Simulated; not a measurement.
# Changing one interface of CoSi2/GaP/CoSi2

Aim: how does a layer inserted at one face change the conductance of CoSi2/GaP/CoSi2? Both electrodes are CoSi2 fluorite(111) turned by 180 degrees (type B); the barrier is GaP zinc blende(111) (whole bilayers). In the first transport cell, after relaxation, the nearest pair of electrode and barrier is Si–P at 2.30 Å, along the normal, at the lower face and Si–Ga at 2.51 Å, along the normal, at the upper one. Added layers are forced onto the same net, whatever their own spacing. All share a net of side 3.843 Å, which strains the lower electrode by +1.4 % and the barrier by -1.4 %, against typed lattice constants near PBE's. The first steps treat the bulk electrodes alone.

Method: PBE DFT, plane waves, PAW files, in the first sound run; inputs show where later runs differ.

### Step 1. Set-up

It takes space group R-3m (No. 166, trigonal). The conventional cell has a = 3.843 Å, b = 3.843 Å, c = 9.193 Å, α = 90.00°, β = 90.00°, γ = 120.00°. Si has 4 Co at 2.30 to 2.35 Å nearest. Co has 8 Si at 2.30 to 2.35 Å nearest. Farther neighbours are not listed.

### Step 2. The strained electrode

The electrode is held to the junction's net and relaxed along the normal; its spacing is used for the ideal lead layers.

Contents of input.yaml:

```yaml
crystal:
  lattice:
    - [3.843, 0.0, 0.0]
    - [-1.9215, 3.3281356267, 0.0]
    - [0.0, 0.0, 9.1930746015]
  atoms:
    - { symbol: Si, position: [0.0, 0.0, 0.0] }
    - { symbol: Co, position: [0.6666666667, 0.3333333333, 0.0833333333] }
    - { symbol: Si, position: [0.3333333333, 0.6666666667, 0.1666666667] }
    - { symbol: Si, position: [0.6666666667, 0.3333333333, 0.3333333333] }
    - { symbol: Co, position: [0.3333333333, 0.6666666667, 0.4166666667] }
    - { symbol: Si, position: [0.0, 0.0, 0.5] }
    - { symbol: Si, position: [0.3333333333, 0.6666666667, 0.6666666667] }
    - { symbol: Co, position: [0.0, 0.0, 0.75] }
    - { symbol: Si, position: [0.6666666667, 0.3333333333, 0.8333333333] }
kpoints:
  mp_grid: { grid: [12, 12, 3] }
scf:
  occupations: { method: fermi_dirac, width: 0.1 }
  max_iter: 150
hamiltonian:
  xc: pbe
relax:
  f_tol: 0.01
  max_steps: 40
  cell: { fix: [a, b, angles] }
```

Launch:

```sh
$ dft run input.yaml --threads 8 --pin off --max-ram 24576MiB --backend cpu --events-out ev --progress --plain --runs-dir out
```

Numbers of over 12 decimals in the logs are rounded to 6 here.

The log of the run:

```text
Engine: dft, aarch64-unknown-linux-gnu
Pseudopotentials: kind: paw
Pseudopotential: Si, paw, valence charge 4, recommended cutoff 420 eV (normal), Si.paw
Pseudopotential: Co, paw, valence charge 17, recommended cutoff 420 eV (normal), Co.paw
Functional definition: PBE
  parameter kappa = 0.804
  parameter beta = 0.066725
  exchange = pbe_x(kappa = kappa, mu = beta*pi^2/3)
  correlation = pbe_c(beta = beta)
Crystal: 9 atoms, lattice volume = 117.580 Å³
Basis set: ecut = 420 eV, 2275 PW (Γ), exchange–correlation on 54×54×128 points (8 copies of the dense FFT grid, shifted against one another)
Bands: 47, of which v1, the nominal top of the filled ones, is band 38 counted from 1 (37 counted from 0)
Symmetry: 36 space group operations
Space group: R-3m (ITA 166), of the structure as read, at distance tolerance 4.9e-5 Å
k-points: 50 of 432
Non-local potential: Si, projectors of the file, l = 0: 2, l = 1: 2, l = 2: 2
Non-local potential: Co, projectors of the file, l = 0: 3, l = 1: 2, l = 2: 3, l = 3: 1
PAW form: soft (Blöchl's): semilocal exchange-correlation on the pseudo side does not see the compensation charge
PAW one-centre angular grid: Si, 110 points (default); XC on 64 Gauss nodes
PAW one-centre angular grid: Co, 590 points (default); XC on 64 Gauss nodes
Initial density: superposition of atomic densities (neutral atoms: chi_scale 0, normalization atom), corrected by the library's trained network
Initial wavefunctions: pseudopotential atomic-orbital guess
Functional: x = pbe(κ = 0.804, μ = 0.219515), c = pbe(β = 0.066725)
SCF iter   1: F=—  HF=-19197.540344 eV  |F-HF|=—  |Δ(HF+E_count)|=         —  Δρ=4.32e-3  dr2=2.34e-2  ethr=1.77e-3  ⟨swp⟩=7.4  Hψ=9951  notcnv=0  defer=9
preconditioner: auto → Kerker (q_TF=auto, 2.531 Å⁻¹)  [metal: Δε(μ)=0.016 eV  Ē_g=7.048 eV  σ=0.100 eV  W_gap=0.04  n_scr=36 (ndim 8)  ℏωp=24.5 eV  f_vac=0.003  D(μ)=2.94/eV (n_scr^D=24)]
SCF iter   2: F=—  HF=-19197.540474 eV  |F-HF|=—  |Δ(HF+E_count)|=   1.29e-4  Δρ=3.41e-3  dr2=1.57e-2  ethr=3.12e-5  ⟨swp⟩=1.9  Hψ=3481  notcnv=0  defer=11
SCF iter   3: F=—  HF=-19197.542110 eV  |F-HF|=—  |Δ(HF+E_count)|=   1.64e-3  Δρ=5.29e-3  dr2=2.15e-2  ethr=2.09e-5  ⟨swp⟩=2.0  Hψ=3293  notcnv=0  defer=15
SCF iter   4: F=—  HF=-19197.540647 eV  |F-HF|=—  |Δ(HF+E_count)|=   1.46e-3  Δρ=2.79e-3  dr2=6.17e-3  ethr=2.09e-5  ⟨swp⟩=1.0  Hψ=2300  notcnv=0  defer=14
SCF iter   5: F=—  HF=-19197.540245 eV  |F-HF|=—  |Δ(HF+E_count)|=   4.03e-4  Δρ=1.05e-3  dr2=9.01e-4  ethr=8.23e-6  ⟨swp⟩=1.0  Hψ=2300  notcnv=0  defer=11
SCF iter   6: F=—  HF=-19197.540184 eV  |F-HF|=—  |Δ(HF+E_count)|=   6.03e-5  Δρ=1.42e-4  dr2=1.89e-5  ethr=1.20e-6  ⟨swp⟩=2.0  Hψ=2702  notcnv=0  defer=11
SCF iter   7: F=—  HF=-19197.540145 eV  |F-HF|=—  |Δ(HF+E_count)|=   3.97e-5  Δρ=3.83e-5  dr2=1.36e-6  ethr=2.52e-8  ⟨swp⟩=2.2  Hψ=3415  notcnv=0  defer=11
SCF iter   8: F=—  HF=-19197.540145 eV  |F-HF|=—  |Δ(HF+E_count)|=   4.48e-8  Δρ=1.12e-5  dr2=1.01e-7  ethr=1.33e-10  ⟨swp⟩=3.6  Hψ=9761  notcnv=0
SCF iter   9: F=-19197.540145 eV  HF=-19197.540145 eV  |F-HF|=2.19e-8  |Δ(HF+E_count)|=   6.96e-9  Δρ=5.52e-6  dr2=2.52e-8  ethr=1.33e-10  ⟨swp⟩=3.4  Hψ=6379  notcnv=0
SCF 1 converged in 9 iterations: F = -19197.540145 eV  dr2 = 2.52e-8
  greatest PAW one-centre occupation: 1.000 electrons in one spin orbital (limit 2), on the Co atom at site 7 (counted from 0), in its partial waves of l = 0
relax step   1: F+E_penalty+E_count = -19197.54014467 eV  Δ(F+E_penalty+E_count) = +0.000e0 eV  max|allowed force component| = 2.404e-1 eV/Å  Δτ_max = 0.0000 Å  P = -2.929 GPa  Ω = 117.580 Å³  fix = [a, b, alpha, beta, gamma]  reactions: a -5.256, b -5.256 GPa  (9 SCF iters, dr2 threshold 1.00e-7 eV, accepted)
Crystal: 9 atoms, lattice volume = 117.593 Å³
Initial density: handed on by an earlier stage of this run
Initial wavefunctions: those handed on with the density
iter 1 solved again at ethr=7.03e-7 eV; its pass at ethr=3.10e-3 eV (dr2=5.27e-4 eV) is discarded
SCF iter   1: F=—  HF=-19197.549633 eV  |F-HF|=—  |Δ(HF+E_count)|=         —  Δρ=6.68e-4  dr2=5.98e-4  ethr=7.03e-7  ⟨swp⟩=2.4  Hψ=9897  notcnv=0
preconditioner: auto → Kerker (q_TF=auto, 2.531 Å⁻¹)  [metal: Δε(μ)=0.027 eV  Ē_g=7.050 eV  σ=0.100 eV  W_gap=0.07  n_scr=36 (ndim 8)  ℏωp=24.5 eV  f_vac=0.000  D(μ)=2.90/eV (n_scr^D=24)]
SCF iter   2: F=—  HF=-19197.549477 eV  |F-HF|=—  |Δ(HF+E_count)|=   1.56e-4  Δρ=3.99e-4  dr2=2.24e-4  ethr=7.03e-7  ⟨swp⟩=1.0  Hψ=2350  notcnv=0
SCF iter   3: F=—  HF=-19197.549409 eV  |F-HF|=—  |Δ(HF+E_count)|=   6.83e-5  Δρ=5.42e-5  dr2=2.80e-6  ethr=2.99e-7  ⟨swp⟩=2.0  Hψ=3489  notcnv=0
iter 4 did not close the SCF: its close was put off for the readings that it lacked (scf_convergence_deferred on its scf_iter line)
SCF iter   4: F=-19197.549408 eV  HF=-19197.549408 eV  |F-HF|=9.69e-8  |Δ(HF+E_count)|=   6.16e-7  Δρ=1.86e-5  dr2=2.37e-7  ethr=3.74e-9  ⟨swp⟩=2.0  Hψ=3528  notcnv=0
iter 5 did not close the SCF: its close was put off for the readings that it lacked (scf_convergence_deferred on its scf_iter line)
SCF iter   5: F=-19197.549408 eV  HF=-19197.549408 eV  |F-HF|=3.28e-9  |Δ(HF+E_count)|=  1.13e-10  Δρ=4.38e-6  dr2=8.99e-9  ethr=3.16e-10  ⟨swp⟩=2.2  Hψ=3240  notcnv=0
SCF iter   6: F=-19197.549408 eV  HF=-19197.549408 eV  |F-HF|=1.02e-10  |Δ(HF+E_count)|=   1.19e-9  Δρ=1.01e-6  dr2=9.14e-10  ethr=1.20e-11  ⟨swp⟩=1.1  Hψ=6308  notcnv=0
SCF 2 converged in 6 iterations: F = -19197.549408 eV  dr2 = 9.14e-10
relax step   2: F+E_penalty+E_count = -19197.54940793 eV  Δ(F+E_penalty+E_count) = -9.263e-3 eV  max|allowed force component| = 1.486e-1 eV/Å  Δτ_max = 0.0078 Å  P = -2.997 GPa  Ω = 117.593 Å³  energy of the carried Pulay correction = -5.661e-6 eV  fix = [a, b, alpha, beta, gamma]  reactions: a -4.995, b -4.995 GPa  (6 SCF iters, dr2 threshold 9.00e-7 eV, accepted)
Crystal: 9 atoms, lattice volume = 117.521 Å³
iter 1 solved again at ethr=1.75e-6 eV; its pass at ethr=3.10e-3 eV (dr2=1.31e-3 eV) is discarded
SCF iter   1: F=—  HF=-19197.555692 eV  |F-HF|=—  |Δ(HF+E_count)|=         —  Δρ=1.10e-3  dr2=1.48e-3  ethr=1.75e-6  ⟨swp⟩=2.5  Hψ=10091  notcnv=0
preconditioner: auto → Kerker (q_TF=auto, 2.532 Å⁻¹)  [metal: Δε(μ)=0.023 eV  Ē_g=7.055 eV  σ=0.100 eV  W_gap=0.06  n_scr=36 (ndim 8)  ℏωp=24.5 eV  f_vac=0.000  D(μ)=2.88/eV (n_scr^D=24)]
SCF iter   2: F=—  HF=-19197.555423 eV  |F-HF|=—  |Δ(HF+E_count)|=   2.69e-4  Δρ=6.54e-4  dr2=5.59e-4  ethr=1.75e-6  ⟨swp⟩=1.0  Hψ=2350  notcnv=0
SCF iter   3: F=—  HF=-19197.555229 eV  |F-HF|=—  |Δ(HF+E_count)|=   1.93e-4  Δρ=8.52e-5  dr2=6.74e-6  ethr=7.45e-7  ⟨swp⟩=2.0  Hψ=3498  notcnv=0
iter 4 did not close the SCF: its close was put off for the readings that it lacked (scf_convergence_deferred on its scf_iter line)
SCF iter   4: F=-19197.555228 eV  HF=-19197.555228 eV  |F-HF|=2.77e-7  |Δ(HF+E_count)|=   1.49e-6  Δρ=2.78e-5  dr2=5.76e-7  ethr=8.99e-9  ⟨swp⟩=2.0  Hψ=3592  notcnv=0
iter 5 did not close the SCF: its close was put off for the readings that it lacked (scf_convergence_deferred on its scf_iter line)
SCF iter   5: F=-19197.555228 eV  HF=-19197.555228 eV  |F-HF|=8.72e-9  |Δ(HF+E_count)|=   1.01e-8  Δρ=7.93e-6  dr2=3.85e-8  ethr=7.68e-10  ⟨swp⟩=2.3  Hψ=3230  notcnv=0
SCF iter   6: F=-19197.555228 eV  HF=-19197.555228 eV  |F-HF|=1.64e-9  |Δ(HF+E_count)|=   1.83e-9  Δρ=1.89e-6  dr2=5.13e-9  ethr=5.13e-11  ⟨swp⟩=2.0  Hψ=6959  notcnv=0
SCF 3 converged in 6 iterations: F = -19197.555228 eV  dr2 = 5.13e-9
relax step   3: F+E_penalty+E_count = -19197.55522787 eV  Δ(F+E_penalty+E_count) = -5.820e-3 eV  max|allowed force component| = 1.569e-3 eV/Å  Δτ_max = 0.0134 Å  P = -2.934 GPa  Ω = 117.521 Å³  energy of the carried Pulay correction = +2.516e-5 eV  fix = [a, b, alpha, beta, gamma]  reactions: a -4.474, b -4.474 GPa  (6 SCF iters, dr2 threshold 9.00e-7 eV, accepted)
[...]
relax step   4: F+E_penalty+E_count = -19197.55521553 eV  Δ(F+E_penalty+E_count) = +1.234e-5 eV  max|allowed force component| = 1.238e-4 eV/Å  Δτ_max = 0.0004 Å  P = -3.034 GPa  Ω = 117.591 Å³  energy of the carried Pulay correction = -4.933e-6 eV  fix = [a, b, alpha, beta, gamma]  reactions: a -4.523, b -4.523 GPa  (6 SCF iters, dr2 threshold 5.24e-8 eV, accepted)
[...]
relax step   5: F+E_penalty+E_count = -19197.55522848 eV  Δ(F+E_penalty+E_count) = -1.295e-5 eV  max|allowed force component| = 1.699e-4 eV/Å  Δτ_max = 0.0002 Å  P = -3.003 GPa  Ω = 117.569 Å³  energy of the carried Pulay correction = +4.469e-6 eV  fix = [a, b, alpha, beta, gamma]  reactions: a -4.506, b -4.506 GPa  (6 SCF iters, dr2 threshold 7.97e-9 eV, accepted)
Initial wavefunctions: pseudopotential atomic-orbital guess (no wavefunctions were taken with the density)
iter 1 solved again at ethr=4.45e-6 eV; its pass at ethr=3.10e-3 eV (dr2=3.33e-3 eV) is discarded
SCF iter   1: F=—  HF=-19197.555260 eV  |F-HF|=—  |Δ(HF+E_count)|=         —  Δρ=2.31e-6  dr2=2.40e-9  ethr=4.45e-6  ⟨swp⟩=2.9  Hψ=14739  notcnv=0
eigensolver tolerance schedule: the retry pair's looser diagonalisation over-reported the residual by 1386284.96 of it (diagonalisation noise at an unbounded share of the residual, at the tolerance the schedule requests for it); recorded, not acted on — ethr = c·dr2/N_el stays at c = 1.0e-1
SCF iter   2: F=—  HF=-19197.555223 eV  |F-HF|=—  |Δ(HF+E_count)|=   3.66e-5  Δρ=7.66e-7  dr2=3.42e-10  ethr=3.21e-12  ⟨swp⟩=4.1  Hψ=7173  notcnv=0
SCF iter   3: F=—  HF=-19197.555223 eV  |F-HF|=—  |Δ(HF+E_count)|=  3.64e-12  Δρ=4.67e-7  dr2=1.82e-10  ethr=1.00e-12  ⟨swp⟩=1.0  Hψ=2350  notcnv=0
iter 4 did not close the SCF: its close was put off for the readings that it lacked (scf_convergence_deferred on its scf_iter line)
SCF iter   4: F=-19197.555223 eV  HF=-19197.555223 eV  |F-HF|=7.28e-12  |Δ(HF+E_count)|=  3.27e-11  Δρ=1.67e-7  dr2=4.16e-11  ethr=1.00e-12  ⟨swp⟩=1.0  Hψ=2350  notcnv=0
iter 5 did not close the SCF: its close was put off for the readings that it lacked (scf_convergence_deferred on its scf_iter line)
SCF iter   5: F=-19197.555223 eV  HF=-19197.555223 eV  |F-HF|=1.09e-11  |Δ(HF+E_count)|=  1.82e-11  Δρ=4.32e-8  dr2=3.71e-12  ethr=1.00e-12  ⟨swp⟩=1.0  Hψ=2350  notcnv=0
iter 6 did not close the SCF: its close was put off for the readings that it lacked (scf_convergence_deferred on its scf_iter line)
SCF iter   6: F=-19197.555223 eV  HF=-19197.555223 eV  |F-HF|=7.28e-12  |Δ(HF+E_count)|=  7.28e-12  Δρ=2.99e-8  dr2=6.02e-13  ethr=1.00e-12  ⟨swp⟩=1.0  Hψ=2350  notcnv=0
iter 7 did not close the SCF: its close was put off for the readings that it lacked (scf_convergence_deferred on its scf_iter line)
SCF iter   7: F=-19197.555223 eV  HF=-19197.555223 eV  |F-HF|=1.09e-11  |Δ(HF+E_count)|=  3.64e-12  Δρ=1.06e-8  dr2=6.96e-14  ethr=1.00e-12  ⟨swp⟩=1.0  Hψ=2350  notcnv=0
SCF iter   8: F=-19197.555223 eV  HF=-19197.555223 eV  |F-HF|=0.00e0  |Δ(HF+E_count)|=  3.64e-12  Δρ=6.78e-10  dr2=2.60e-16  ethr=1.00e-12  ⟨swp⟩=1.0  Hψ=4900  notcnv=0
SCF 6 converged in 8 iterations: F = -19197.555223 eV  dr2 = 2.60e-16
relax step   6: F+E_penalty+E_count = -19197.55522344 eV  Δ(F+E_penalty+E_count) = +5.037e-6 eV  max|allowed force component| = 1.699e-4 eV/Å  Δτ_max = 0.0000 Å  P = -3.003 GPa  Ω = 117.569 Å³  fix = [a, b, alpha, beta, gamma]  reactions: a -4.506, b -4.506 GPa  stress off target by 2.60e-3 GPa on what of the cell is left free  SCF on the basis re-selected at this cell (its energy is not comparable with the rows above)  (8 SCF iters)
basis re-selected at this cell: Δ(F+E_penalty+E_count) = +5.037e-6 eV, ΔP = -0.000 GPa vs the last step (what re-selecting the basis moved, of the pressure what is left beyond the Pulay correction that the steps carried, after the strain that the cell walked since its last selection, with what the two solves' SCF thresholds leave and, on support functions, any second-order correction that the steps lacked; it is no m [...]
SCF converged after 8 iterations
Free energy (F): -19197.555223 eV
Harris-Foulkes:  -19197.555223 eV  (|F-HF|=0.00e0)
Internal energy: -19197.455423 eV  (E = F + TS)
E sigma→0 (E₀):  -19197.505323 eV
Entropy (-TS):   -0.099800 eV (-11.089 meV/atom)
Fermi energy:    12.554056 eV
--- Per-component energies (eV) ---
  E_band       = -872.455787
  E_kinetic    = 1637.576476
  E_local      = -12356.596705  (includes V_loc(G=0)·N_el)
  E_nonlocal   = 1503.173110
  E_hartree    = 5371.725712
  E_xc         = -820.427895
  E_vxc        = -913.266772  (∫ρ·V_xc dr)
  E_paw        = -7623.640966  (= ΣΔE_a)
  E_vpaw       = -1486.793629  (= ΣTr[D̂ρ^β])
  E_aug_tail   = 0.000309  (compensation charges beyond the density's cutoff)
  E_ewald      = -6909.265465
  E_smearing   = -0.099800  (= −TS)
  E_closure    = 0.000000  (closes the sum)
  Σ components = -19197.555223   (vs F -19197.555223, Δ=0.00e0)
--- Forces (eV/Å), atoms counted from 1 ---
  atom   1  Si     0.00000000     0.00000000    -0.00016990
  atom   2  Co     0.00000000     0.00000000     0.00000000
  atom   3  Si    -0.00000000    -0.00000000     0.00016990
  atom   4  Si    -0.00000000     0.00000000    -0.00016990
  atom   5  Co     0.00000000    -0.00000000     0.00000000
  atom   6  Si     0.00000000    -0.00000000     0.00016990
  atom   7  Si    -0.00000000     0.00000000    -0.00016990
  atom   8  Co    -0.00000000     0.00000000     0.00000000
  atom   9  Si    -0.00000000    -0.00000000     0.00016990
  max |Σ_I F_I| component: 1.17e-16 eV/Å
--- Stress (GPa, compression-positive) ---
       -4.506404      -0.000000      -0.000000
       -0.000000      -4.506404       0.000000
       -0.000000       0.000000       0.002596
  P = ⅓ Tr σ = -3.0034 GPa (-30.034 kbar)
--- Relaxed structure (5 steps of the walk, 5 accepted, 1 SCFs on fresh bases) ---
  F+E_penalty+E_count = -19197.55522344 eV   max|allowed force component| = 1.699e-4 eV/Å   (the final SCF, on the basis selected at the relaxed cell)
  cell:  # Å, volume = 117.5693 Å³
    - [3.843000, 0, 0]
    - [-1.921500, 3.328136, 0]
    - [0, 0, 9.192261]
  atoms:
    - { symbol: Si, position: [7.039201489744904e-19, 0, 0.00229537] }
    - { symbol: Co, position: [0.666667, 0.333333, 0.083333] }
    - { symbol: Si, position: [0.333333, 0.666667, 0.164371] }
    - { symbol: Si, position: [0.666667, 0.333333, 0.335629] }
    - { symbol: Co, position: [0.333333, 0.666667, 0.416667] }
    - { symbol: Si, position: [-7.039201489744897e-19, 0, 0.497705] }
    - { symbol: Si, position: [0.333333, 0.666667, 0.668962] }
    - { symbol: Co, position: [0, 0, 0.75] }
    - { symbol: Si, position: [0.666667, 0.333333, 0.831038] }
```

It took 21 s on 8 threads of Arm Neoverse N1, shared host; peak memory 0.73 GiB.

This run has no spin polarisation, although Co can carry a moment.

The steps of the relaxation:

```csv
step,energy less that of the first step (eV),largest force component (eV/Å),pressure (GPa),volume (Å³)
1,0.0000,0.2404,-2.93,117.58
2,-0.0093,0.1486,-3.00,117.59
3,-0.0151,0.0016,-2.93,117.52
4,-0.0151,0.0001,-3.03,117.59
5,-0.0151,0.0002,-3.00,117.57
6*,-0.0151,0.0002,-3.00,117.57
```

Relaxation steps marked * repeat the geometry before them on a plane-wave basis chosen anew for their cell, so energy and pressure can jump there.

Forces are held to the 36 operations that the run works with; a distortion that breaks them can't arise in this run.

```csv
"conventional cell, symmetrised",before,after,change
a (Å),3.843,3.843,-0.0 %
b (Å),3.843,3.843,-0.0 %
c (Å),9.193,9.192,-0.0 %
volume (Å³/atom),13.06,13.06,-0.0 %
```

The atoms that moved most (Å, as changes of fractional coordinates times the final cell):

```csv
atom,dx,dy,dz,length
Si6,0.000,0.000,-0.021,0.021
Si1,0.000,0.000,0.021,0.021
Si4,0.000,0.000,0.021,0.021
Si3,0.000,0.000,-0.021,0.021
Si7,0.000,0.000,0.021,0.021
Si9,0.000,0.000,-0.021,0.021
```

This step gave:

```yaml
free_energy: -19197.5552 eV
fermi_energy: 12.55 eV
pressure: -3.003 GPa
```

The relaxation ends with a largest force component of 1.7e-4 eV/Å.

(Continued in part 2 of 7.)

[Logs are printed without paths, hosts, clocks, repeated set-up lines and the standing remarks that a program may print on its own settings, such as how far it seeks lower states.]

[Hosts, paths, dates, database ids (printed as entryN), source tags and the programs' standing remarks are cut or masked in the printed files.]
